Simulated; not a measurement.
# Minibands of KF/MgSe superlattices, part 4 of 5

Wanted: band edges and complex bands along the stacking of KF/MgSe. The crystals are KF rock salt(001) and MgSe rock salt(001), on a common net of side 3.833 Å (+0.0 % and -1.6 % against typed lattice constants near PBE's). Layer spacings come from each crystal relaxed along the normal on that net, and the joins take the mean spacing. The stacks are then relaxed. The first steps treat the bulk crystals alone. LDA has lattice constants of its own, so the true strain differs.

LDA DFT, plane waves, PAW files (the session's first sound run).

So far, gap on path (eV): step 3 (band edges, strain 0.0001, crystal KF rock salt(001)) 5.81; step 5 (band edges, strain -0.0162, crystal MgSe rock salt(001)) 1.66; step 7 (band edges of the superlattice, atomic layers of each crystal 2×2) 1.64.

### 10. Band edges of the superlattice, atomic layers of each crystal 3×1

Another period, with its own band edges.

input.yaml reads:

```yaml
crystal:
  lattice:
    - [3.833, 0.0, 0.0]
    - [0.0, 3.833, 0.0]
    - [0.0, 0.0, 10.3038927129]
  atoms:
    - { symbol: F, position: [0.0, 0.0, -0.0132893964] }
    - { symbol: K, position: [0.5, 0.5, 0.016697821] }
    - { symbol: F, position: [0.5, 0.5, 0.2464327186] }
    - { symbol: K, position: [0.0, 0.0, 0.2464327186] }
    - { symbol: F, position: [0.0, 0.0, 0.5061548336] }
    - { symbol: K, position: [0.5, 0.5, 0.4761676162] }
    - { symbol: Se, position: [0.5, 0.5, 0.7464327186] }
    - { symbol: Mg, position: [0.0, 0.0, 0.7464327186] }
kpoints:
  mp_grid: { grid: [6, 6, 2] }
  band_path: { path: [VBM, CBM], npoints: 24 }
scf:
  occupations: { method: fixed }
  max_iter: 120
hamiltonian:
  xc: lda
output:
  eigenvalues: true
  write_potential: true
  write_density: true
  volumetric_format: npy
```

Started as:

```sh
$ dft run input.yaml --threads 4 --pin off --max-ram 10240MiB --backend cpu --events-out ev --progress --plain --runs-dir out
```

Numbers of over 12 decimals in the logs are rounded to 6 here.

The log of the run:

```text
[...]
Crystal: 8 atoms, lattice volume = 151.384 Å³
Basis set: ecut = 420 eV, 2987 PW (Γ)
Bands: 45, of which v1, the nominal top of the filled ones, is band 37 counted from 1 (36 counted from 0)
Symmetry: 16 space group operations
[...]
k-points: 20 of 72
[...]
SCF iter   1: F=—  HF=-14164.770207 eV  |F-HF|=—  |Δ(HF+E_count)|=         —  Δρ=1.41e-2  dr2=2.25e-1  ethr=1.77e-3  ⟨swp⟩=4.9  Hψ=2958  notcnv=0  defer=95
[...]
SCF iter   8: F=-14164.705586 eV  HF=-14164.705586 eV  |F-HF|=5.34e-9  |Δ(HF+E_count)|=   3.17e-8  Δρ=2.37e-6  dr2=1.32e-8  ethr=1.35e-10  ⟨swp⟩=11.7  Hψ=3891  notcnv=0
SCF 1 converged in 8 iterations: F = -14164.705586 eV  dr2 = 1.32e-8
[...]
SCF converged after 8 iterations
Free energy (F): -14164.705586 eV
[...]
Internal energy: -14164.705586 eV  (E = F + TS)
E sigma→0 (E₀):  -14164.705586 eV
Fermi energy:    5.307971 eV
[...]
--- Band table (eV; the first three rows and the last of 20) ---
  k-point 0: bands = [... 33 lower, 2.0343, 4.4077, 4.9140, 4.9140, 7.4850, 8.6278, 9.3907, 9.9835, ... 4 higher]
  k-point 1: bands = [... 33 lower, 2.0450, 4.2354, 4.9117, 4.9117, 7.8888, 8.1916, 9.4638, 10.2375, ... 4 higher]
  k-point 2: bands = [... 33 lower, 1.9710, 3.8644, 4.5284, 5.0020, 8.2053, 9.2318, 9.7961, 10.1302, ... 4 higher]
  k-point 19: bands = [... 33 lower, 1.9073, 2.8102, 2.8102, 5.2205, 7.7654, 10.0916, 10.0916, 10.6787, ... 4 higher]
```

Wall time 12 s (4 threads of Arm Neoverse V1, shared host); peak memory 0.55 GiB.

Numbers from this step:

```yaml
gap_on_the_k_mesh: 2.177 eV
gap_on_path: 2.177 eV, by band count; negative where bands overlap
edge_places_on_path: 0, 1.159 1/A along the path
```

The electronic bands at the labelled points (eV, zero at the Fermi level (highest filled level under fixed occupations); v1 is the highest filled band, c1 the lowest empty one):

| point | v4 | v3 | v2 | v1 | c1 | c2 | c3 | c4 |
| --- | --- | --- | --- | --- | --- | --- | --- | --- |
| VBM | -3.41 | -2.49 | -2.49 | 0.00 | 2.41 | 4.46 | 4.46 | 6.24 |
| halfway | -3.36 | -1.96 | -1.73 | -0.47 | 4.19 | 5.28 | 5.28 | 5.32 |
| CBM | -3.27 | -0.90 | -0.39 | -0.39 | 2.18 | 3.32 | 4.08 | 4.68 |

The searched edges give 2.18 eV, as on the mesh.

Between step 7 and this run (KF (3) / MgSe (1) and atomic layers of each crystal 3×1) the value for the gap on path moves from 1.64 eV to 2.18 eV.

### 11. Minibands and complex bands along the stacking, atomic layers of each crystal 3×1

This step: LDA DFT, plane waves, PAW files; complex bands by layer matching along the plane's normal.

The whole cell is now the period, so open channels are minibands and Im kz is the decay through the stack.

input.yaml, as its differences from that of step 10:

```diff
@@ -16,3 +16,2 @@
   mp_grid: { grid: [6, 6, 2] }
-  band_path: { path: [VBM, CBM], npoints: 24 }
 scf:
@@ -24,4 +23,6 @@
   eigenvalues: true
-  write_potential: true
-  write_density: true
-  volumetric_format: npy
+  transmission:
+    leads: [[0, 0]]
+    kpoints: [[0.0, 0.0], [-0.5, -0.5]]
+    e_range: [-1.5, 3.68]
+    de: 0.07
```

The log of the run:

```text
[...]
Crystal: 8 atoms, lattice volume = 151.384 Å³
Basis set: ecut = 420 eV, 2987 PW (Γ)
Bands: 45, of which v1, the nominal top of the filled ones, is band 37 counted from 1 (36 counted from 0)
Symmetry: 16 space group operations
[...]
k-points: 20 of 72
[...]
SCF iter   1: F=—  HF=-14164.770207 eV  |F-HF|=—  |Δ(HF+E_count)|=         —  Δρ=1.41e-2  dr2=2.25e-1  ethr=1.77e-3  ⟨swp⟩=4.9  Hψ=2958  notcnv=0  defer=95
[...]
SCF iter   8: F=-14164.705586 eV  HF=-14164.705586 eV  |F-HF|=5.34e-9  |Δ(HF+E_count)|=   3.17e-8  Δρ=2.37e-6  dr2=1.32e-8  ethr=1.35e-10  ⟨swp⟩=11.7  Hψ=3891  notcnv=0
SCF 1 converged in 8 iterations: F = -14164.705586 eV  dr2 = 1.32e-8
[...]
transmission: 14 of 28 steps passed
transmission: 28 of 28 steps passed
SCF converged after 8 iterations
Free energy (F): -14164.705586 eV
[...]
Internal energy: -14164.705586 eV  (E = F + TS)
E sigma→0 (E₀):  -14164.705586 eV
Fermi energy:    5.307971 eV
[...]
--- Band table (eV; the first three rows and the last of 20) ---
  k-point 0: bands = [... 33 lower, 2.0343, 4.4077, 4.9140, 4.9140, 7.4850, 8.6278, 9.3907, 9.9835, ... 4 higher]
  k-point 1: bands = [... 33 lower, 2.0450, 4.2354, 4.9117, 4.9117, 7.8888, 8.1916, 9.4638, 10.2375, ... 4 higher]
  k-point 2: bands = [... 33 lower, 1.9710, 3.8644, 4.5284, 5.0020, 8.2053, 9.2318, 9.7961, 10.1302, ... 4 higher]
  k-point 19: bands = [... 33 lower, 1.9073, 2.8102, 2.8102, 5.2205, 7.7654, 10.0916, 10.0916, 10.6787, ... 4 higher]
--- Transmission ---
  basis      : 137 plane waves across, 14 finite elements along
  points     : 2, as listed
[...]
crystal 0  : F3K3Se1Mg1, at the sites [0, 0], period 10.3039 Å: whole cells are its period
[...]
channels       : 0.000000e0 a spin
[...]
slowest decay  : 0.2939 /Å at (0.0000, 0.0000)
```

Run time: 12 s. Hardware: 4 threads; peak memory 0.71 GiB.

This step gave:

```yaml
decay_constant_at_the_filling_level_zone_centre: 0.2939 Å⁻¹
decay_constant_at_the_filling_level_slowest_listed_point: 0.2939 Å⁻¹
```

Lower lead, k parallel (0, 0); values up to 1.5 1/Å, a degenerate pair printed once or twice; energies at which all values exceed this have no row. Table of Im kz of the slowest decaying states by energy, zero at the highest filled level on the SCF mesh:

| energy (eV) | decay 1 (Å⁻¹) | decay 2 (Å⁻¹) | decay 3 (Å⁻¹) | decay 4 (Å⁻¹) |
| --- | --- | --- | --- | --- |
| -1.50 | 0.237 | 0.607 | 0.751 | 1.29 |
| -1.29 | 0.187 | 0.611 | 0.730 | 1.27 |
| -1.08 | 0.0396 | 0.612 | 0.701 | 1.24 |
| -0.87 | 0.0791 | 0.612 | 0.663 | 1.22 |
| -0.66 | 0.193 | 0.601 | 0.611 | 1.19 |
| -0.45 | 0.239 | 0.443 | 0.608 | 1.17 |
| -0.24 | 0.267 | 0.538 | 0.604 | 1.14 |
| -0.03 | 0.286 | 0.599 | 0.615 | 1.12 |
| 0.18 | 0.298 | 0.593 | 0.652 | 1.09 |
| 0.39 | 0.305 | 0.585 | 0.674 | 1.06 |
| 0.60 | 0.307 | 0.577 | 0.688 | 1.04 |
| 0.81 | 0.304 | 0.568 | 0.698 | 1.01 |
| 1.02 | 0.297 | 0.558 | 0.704 | 0.977 |
| 1.16 | 0.290 | 0.551 | 0.706 | 0.956 |
| 1.37 | 0.273 | 0.540 | 0.708 | 0.924 |
| 1.58 | 0.247 | 0.528 | 0.707 | 0.891 |
| 1.79 | 0.21 | 0.516 | 0.705 | 0.856 |
| 2.00 | 0.150 | 0.504 | 0.702 | 0.820 |
| 2.21 | 0.491 | 0.697 | 0.782 | 1.13 |
| 2.42 | 0.478 | 0.691 | 0.742 | 1.11 |
| 2.63 | 0.0412 | 0.465 | 0.684 | 0.699 |
| 2.84 | 0.0387 | 0.451 | 0.652 | 0.676 |
| 3.05 | 0.436 | 0.602 | 0.666 | 1.06 |
| 3.26 | 0.421 | 0.545 | 0.656 | 1.05 |
| 3.47 | 0.127 | 0.406 | 0.481 | 0.644 |
| 3.68 | 0.180 | 0.392 | 0.403 | 0.632 |

Lower lead, k parallel (-0.5, -0.5); values up to 1.5 1/Å, a degenerate pair printed once or twice; energies at which all values exceed this have no row. Table of Im kz of the slowest decaying states by energy, zero at the highest filled level on the SCF mesh:

| energy (eV) | decay 1 (Å⁻¹) | decay 2 (Å⁻¹) | decay 3 (Å⁻¹) | decay 4 (Å⁻¹) |
| --- | --- | --- | --- | --- |
| -1.5000 | 0.387 | 0.562 | 0.597 | 1.41 |
| -1.2200 | 0.373 | 0.567 | 0.615 | 1.42 |
| -1.0100 | 0.358 | 0.568 | 0.623 | 1.43 |
| -0.7300 | 0.329 | 0.567 | 0.630 | 1.43 |
| -0.5200 | 0.296 | 0.564 | 0.633 | 1.44 |
| -0.2400 | 0.211 | 0.558 | 0.633 | 1.44 |
| -0.0300 | 0.552 | 0.631 | 1.44 | - |
| 0.2500 | 0.252 | 0.541 | 0.626 | 1.44 |
| 0.5300 | 0.318 | 0.527 | 0.619 | 1.44 |
| 0.7400 | 0.347 | 0.514 | 0.612 | 1.44 |
| 1.0200 | 0.375 | 0.494 | 0.600 | 1.44 |
| 1.2300 | 0.391 | 0.475 | 0.590 | 1.44 |
| 1.5100 | 0.408 | 0.444 | 0.574 | 1.44 |
| 1.7200 | 0.413 | 0.417 | 0.561 | 1.44 |
| 2.0000 | 0.357 | 0.427 | 0.541 | 1.43 |
| 2.2800 | 0.245 | 0.435 | 0.519 | 1.43 |
| 2.4900 | 0.141 | 0.439 | 0.500 | 1.42 |
| 2.7700 | 0.304 | 0.442 | 0.471 | 1.42 |
| 2.9800 | 0.341 | 0.444 | 0.447 | 1.42 |
| 3.2600 | 0.366 | 0.410 | 0.444 | 1.41 |
| 3.4700 | 0.376 | 0.378 | 0.444 | 1.41 |

At the listed wavevectors the last open channel is at -0.03 eV and the next at +2.21 eV on the grid. At +1.09 eV, the grid energy nearest the filling level (the middle of the gap on the SCF mesh), the slowest state at the listed wavevectors decays with κ = 0.294 Å⁻¹, its amplitude falling by e over 3.4 Å.

### 12. Relaxation, stack KF 4 / MgSe 4, atomic layers of each crystal 4×4

This step: LDA DFT, plane waves, PAW files.

System of this step: KF (4) / MgSe (4). The cell holds 16 atoms: 4 F, 4 K, 4 Se and 4 Mg. Its edges and angles: a = 3.833 Å, b = 3.833 Å, c = 20.902 Å, α = 90.0°, β = 90.0°, γ = 90.0°. Regions: 0: KF, 8 atoms (4 F and 4 K); 1: MgSe, 8 atoms (4 Se and 4 Mg). The structure's axis is c.

The stack is relaxed at a fixed cell, since the spacings at the joins were only estimated. The total length stays as laid.

input.yaml reads:

```yaml
crystal:
  lattice:
    - [3.833, 0.0, 0.0]
    - [0.0, 3.833, 0.0]
    - [0.0, 0.0, 20.9018405064]
  atoms:
    - { symbol: F, position: [0.0, 0.0, 0.0] }
    - { symbol: K, position: [0.5, 0.5, 0.0] }
    - { symbol: F, position: [0.5, 0.5, 0.1214829045] }
    - { symbol: K, position: [0.0, 0.0, 0.1214829045] }
    - { symbol: F, position: [0.0, 0.0, 0.2429658089] }
    - { symbol: K, position: [0.5, 0.5, 0.2429658089] }
    - { symbol: F, position: [0.5, 0.5, 0.3644487134] }
    - { symbol: K, position: [0.0, 0.0, 0.3644487134] }
    - { symbol: Se, position: [0.0, 0.0, 0.4894487134] }
    - { symbol: Mg, position: [0.5, 0.5, 0.4894487134] }
    - { symbol: Se, position: [0.5, 0.5, 0.6179658089] }
    - { symbol: Mg, position: [0.0, 0.0, 0.6179658089] }
    - { symbol: Se, position: [0.0, 0.0, 0.7464829045] }
    - { symbol: Mg, position: [0.5, 0.5, 0.7464829045] }
    - { symbol: Se, position: [0.5, 0.5, 0.875] }
    - { symbol: Mg, position: [0.0, 0.0, 0.875] }
kpoints:
  mp_grid: { grid: [6, 6, 2] }
scf:
  occupations: { method: fixed }
  max_iter: 120
hamiltonian:
  xc: lda
output:
  eigenvalues: false
  forces: true
relax:
  f_tol: 0.02
  max_steps: 40
```

The log of the run:

```text
[...]
Crystal: 16 atoms, lattice volume = 307.088 Å³
Basis set: ecut = 420 eV, 5997 PW (Γ)
Bands: 101, of which v1, the nominal top of the filled ones, is band 84 counted from 1 (83 counted from 0)
Symmetry: 16 space group operations
[...]
k-points: 20 of 72
[...]
- { symbol: F, position: [0.5, 0.5, 0.375077] }
    - { symbol: K, position: [0, 0, 0.358637] }
    - { symbol: Se, position: [0, 0, 0.494630] }
    - { symbol: Mg, position: [0.5, 0.5, 0.483755] }
    - { symbol: Se, position: [0.5, 0.5, 0.616044] }
    - { symbol: Mg, position: [0, 0, 0.621170] }
    - { symbol: Se, position: [0, 0, 0.748405] }
    - { symbol: Mg, position: [0.5, 0.5, 0.743279] }
    - { symbol: Se, position: [0.5, 0.5, 0.869819] }
    - { symbol: Mg, position: [0, 0, 0.880694] }
[...]
[key lines of the parts left out:]
SCF converged after 6 iterations
Free energy (F): -38320.101718 eV
Fermi energy:    6.969620 eV
```

It took 43 s on 4 threads; peak memory 1.2 GiB; 2.8 min of CPU time.

The steps of the relaxation:

| step | energy less that of the first step (eV) | largest force component (eV/Å) |
| --- | --- | --- |
| 1 | 0.0000 | 2.1963 |
| 2 | -0.5566 | 0.4807 |
| 3 | -0.5934 | 0.2261 |
| 4 | -0.6203 | 0.1838 |
| 5 | -0.6352 | 0.1162 |
| 6 | -0.6436 | 0.0317 |
| 7 | -0.6442 | 0.0067 |

The run keeps the 16 symmetry operations that it works with, so distortions that break them were not tested.

The atoms that moved most (Å):

| atom | dx | dy | dz | length |
| --- | --- | --- | --- | --- |
| F1 | 0.000 | 0.000 | -0.222 | 0.222 |
| F7 | 0.000 | 0.000 | 0.222 | 0.222 |
| K8 | 0.000 | 0.000 | -0.121 | 0.121 |
| K2 | 0.000 | 0.000 | 0.121 | 0.121 |
| Mg16 | 0.000 | 0.000 | 0.119 | 0.119 |
| Mg10 | 0.000 | 0.000 | -0.119 | 0.119 |
| Se15 | 0.000 | 0.000 | -0.108 | 0.108 |
| Se9 | 0.000 | 0.000 | 0.108 | 0.108 |

The largest force component on a free atom ends at 0.0067 eV/Å.

### 13. Band edges of the superlattice, atomic layers of each crystal 4×4

Another period, with its own band edges.

input.yaml reads:

```yaml
crystal:
  lattice:
    - [3.833, 0.0, 0.0]
    - [0.0, 3.833, 0.0]
    - [0.0, 0.0, 20.9018405064]
  atoms:
    - { symbol: F, position: [0.0, 0.0, -0.0106284736] }
    - { symbol: K, position: [0.5, 0.5, 0.0058114185] }
    - { symbol: F, position: [0.5, 0.5, 0.1257852168] }
    - { symbol: K, position: [0.0, 0.0, 0.1190765787] }
    - { symbol: F, position: [0.0, 0.0, 0.2386634966] }
    - { symbol: K, position: [0.5, 0.5, 0.2453721347] }
    - { symbol: F, position: [0.5, 0.5, 0.375077187] }
    - { symbol: K, position: [0.0, 0.0, 0.3586372949] }
    - { symbol: Se, position: [0.0, 0.0, 0.4946295202] }
    - { symbol: Mg, position: [0.5, 0.5, 0.4837550657] }
    - { symbol: Se, position: [0.5, 0.5, 0.6160435774] }
    - { symbol: Mg, position: [0.0, 0.0, 0.6211701488] }
    - { symbol: Se, position: [0.0, 0.0, 0.748405136] }
    - { symbol: Mg, position: [0.5, 0.5, 0.7432785646] }
    - { symbol: Se, position: [0.5, 0.5, 0.8698191932] }
    - { symbol: Mg, position: [0.0, 0.0, 0.8806936477] }
kpoints:
  mp_grid: { grid: [6, 6, 2] }
  band_path: { path: [VBM, CBM], npoints: 24 }
scf:
  occupations: { method: fixed }
  max_iter: 120
hamiltonian:
  xc: lda
output:
  eigenvalues: true
  write_potential: true
  write_density: true
  volumetric_format: npy
```

The log of the run:

```text
[...]
Crystal: 16 atoms, lattice volume = 307.088 Å³
Basis set: ecut = 420 eV, 5997 PW (Γ)
Bands: 101, of which v1, the nominal top of the filled ones, is band 84 counted from 1 (83 counted from 0)
Symmetry: 16 space group operations
[...]
k-points: 20 of 72
[...]
--- Band table (eV; the first three rows and the last of 20) ---
  k-point 0: bands = [... 80 lower, 6.3270, 6.3270, 6.9696, 6.9696, 8.0252, 9.0196, 9.3150, 9.3746, ... 13 higher]
  k-point 1: bands = [... 80 lower, 6.3271, 6.3271, 6.9695, 6.9695, 8.0891, 8.7812, 9.3732, 9.7175, ... 13 higher]
  k-point 2: bands = [... 80 lower, 6.3471, 6.3932, 6.7348, 6.9686, 8.5439, 9.3637, 9.9432, 10.0764, ... 13 higher]
  k-point 19: bands = [... 80 lower, 5.0209, 5.0209, 5.3345, 5.3345, 9.0822, 9.0822, 10.1080, 10.1080, ... 13 higher]
[key lines of the parts left out:]
SCF converged after 9 iterations
Free energy (F): -38320.101718 eV
Fermi energy:    6.969605 eV
```

Wall time 70 s (4 threads); peak memory 1.2 GiB.

The searched edges give 1.05 eV, against 1.06 eV on the mesh.

### 14. Minibands and complex bands along the stacking, atomic layers of each crystal 4×4

This step: LDA DFT, plane waves, PAW files; complex bands by layer matching along the plane's normal.

The whole cell is now the period, so open channels are minibands and Im kz is the decay through the stack.

input.yaml, as its differences from that of step 13:

```diff
@@ -24,3 +24,2 @@
   mp_grid: { grid: [6, 6, 2] }
-  band_path: { path: [VBM, CBM], npoints: 24 }
 scf:
@@ -32,4 +31,6 @@
   eigenvalues: true
-  write_potential: true
-  write_density: true
-  volumetric_format: npy
+  transmission:
+    leads: [[0, 0]]
+    kpoints: [[0.0, 0.0], [-0.112, 0.0]]
+    e_range: [-1.5, 2.55]
+    de: 0.06
```

The log of the run:

```text
[...]
Crystal: 16 atoms, lattice volume = 307.088 Å³
Basis set: ecut = 420 eV, 5997 PW (Γ)
Bands: 101, of which v1, the nominal top of the filled ones, is band 84 counted from 1 (83 counted from 0)
Symmetry: 16 space group operations
[...]
k-points: 20 of 72
[...]
k-point 2: bands = [... 80 lower, 6.3471, 6.3932, 6.7348, 6.9686, 8.5439, 9.3637, 9.9432, 10.0764, ... 13 higher]
  k-point 19: bands = [... 80 lower, 5.0209, 5.0209, 5.3345, 5.3345, 9.0822, 9.0822, 10.1080, 10.1080, ... 13 higher]
--- Transmission ---
  basis      : 137 plane waves across, 30 finite elements along
  points     : 2, as listed
[...]
channels       : 0.000000e0 a spin
[...]
slowest decay  : 0.1961 /Å at (0.0000, 0.0000)
[key lines of the parts left out:]
SCF converged after 9 iterations
Free energy (F): -38320.101718 eV
Fermi energy:    6.969605 eV
```

It took 35 s on 4 threads; peak memory 1.1 GiB.

At +0.54 eV, the grid energy nearest the filling level (the middle of the gap on the SCF mesh), the slowest state at the listed wavevectors decays with κ = 0.196 Å⁻¹, its amplitude falling by e over 5.1 Å.

(Part 4 of 5 ends here.)

[Logs are printed without paths, hosts, clocks, repeated set-up lines and the standing remarks that a program may print on its own settings, such as how far it seeks lower states.]

[Hosts, paths, dates, database ids (printed as entryN), source tags and the programs' standing remarks are cut or masked in the printed files.]
